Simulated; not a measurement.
```
I(V) of Os(0001) / 4.5 Å / 3 layers Re(0001) / 4.5 Å / Os(0001)
1.0
     2.73410    0.00000    0.00000
    -1.36705    2.36780    0.00000
     0.00000    0.00000   75.06240
Os Re
24 3
Direct
  0.33333 0.66667 0.09326
  0.66667 0.33333 0.12203
  0.33333 0.66667 0.15080
  0.66667 0.33333 0.17958
  0.33333 0.66667 0.20835
  0.66667 0.33333 0.23713
  0.33333 0.66667 0.26590
  0.66667 0.33333 0.29467
  0.33333 0.66667 0.32345
  0.66667 0.33333 0.35222
  0.33333 0.66667 0.38100
  0.66667 0.33333 0.40977
  0.66667 0.33333 0.59023
  0.33333 0.66667 0.61900
  0.66667 0.33333 0.64778
  0.33333 0.66667 0.67655
  0.66667 0.33333 0.70533
  0.33333 0.66667 0.73410
  0.66667 0.33333 0.76287
  0.33333 0.66667 0.79165
  0.66667 0.33333 0.82042
  0.33333 0.66667 0.84920
  0.66667 0.33333 0.87797
  0.33333 0.66667 0.90674
  0.33333 0.66667 0.46972
  0.66667 0.33333 0.50000
  0.33333 0.66667 0.53028
# method: plane-wave DFT, PBE, PAW files; density and current solved under bias between two reservoirs (Landauer), atoms on ideal sites; PAW set soft_1
# program: unnamed code
# settings of one run: cutoff 420 eV, 8×8×1 k-mesh, Fermi-Dirac occupations, smearing width 0.1 eV, lead face Os(0001), film Re(0001), film layers 3, gap left 4.5 Å, gap right 4.5 Å, PAW set soft 1
# cost: 2 runs, 24 min in all on 4 threads of Arm Neoverse V1, shared host (the runs of this entry)
# notes: The program’s warnings: xc potential rough in thin density. On every other k-point the current without the probe differs by up to 65 % (at 0.5 V), so these currents give the order of magnitude alone. Spin-orbit coupling is left out, which matters for Os and Re.
# conductance at 0 V, with the probe: 9.1e13 S/m²
# current density at 0.5 V, with the probe: 4.64e13 A/m²
# voltage drop at 0.5 V, with the probe: 0.453 V
```

[Logs are printed without paths, hosts, clocks, repeated set-up lines and the standing remarks that a program may print on its own settings, such as how far it seeks lower states.]

[Hosts, paths, dates, database ids (printed as entryN), source tags and the programs' standing remarks are cut or masked in the printed files.]
